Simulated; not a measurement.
# Calculated records

**Lattice dynamics of SnTeS monolayer, Janus**

The cell holds 3 atoms: 1 Sn, 1 S and 1 Te. Cell: a = 3.896 Å, b = 3.896 Å, c = 30.000 Å, α = 90.0°, β = 90.0°, γ = 120.0°. Vacuum lies along c.

| Property | Result |
| --- | --- |
| method | DFT PBE, scalar-relativistic, plane waves, PAW |
| program | unnamed code |
| settings of one run | cutoff 420 eV, 12×12×1 k-mesh, 3×3×1 q-mesh, Methfessel-Paxton occupations, smearing width 0.15 eV |
| cost | 5 runs, 4.6 min in all on 8 threads of Arm Neoverse V2, shared host (the runs of this entry) |
| notes | Values taken over the cell’s volume include its vacuum. The program’s warnings: vibrations at or below zero. With no gap, or one that is small against the smearing, the frequencies hang on the k mesh and the smearing, most of all near Kohn anomalies. In a sheet or slab the interpolated bending branch near Γ is rough, since the rotational sum rule isn’t imposed. A semilocal functional can close a gap that the real compound would have, so the metallic treatment may be an artefact of the level. Spin-orbit coupling is left out, which can matter for the heavy elements here. The starting cell was built on a prototype and not taken from a measurement. These are harmonic frequencies at zero temperature: anharmonic shifts, linewidths and thermal expansion are left out. |
| space group after relaxation (within 0.01 Å) | P3m1 |
| area per atom | 4.38 Å² |
| electronic character | no gap on this mesh |
| highest optical mode at the zone centre (no LO-TO term) | 285 cm⁻¹ |
| lowest optical zone-centre mode | 85.4 cm⁻¹ |
| lowest mode on the q mesh (acoustic modes at Γ apart) | 36.3 cm⁻¹ |
| highest frequency on the path or at a solved wavevector | 285 cm⁻¹ |
| imaginary modes on the 3×3×1 q mesh | none |

No mode is imaginary at the 3 irreducible wavevectors solved, but between them the interpolated path dips to 21.2i cm⁻¹, so stability is not settled. The optical modes at Γ span 85 to 285 cm⁻¹.

[Hosts, paths, dates, database ids (printed as entryN), source tags and the programs' standing remarks are cut or masked in the printed files.]
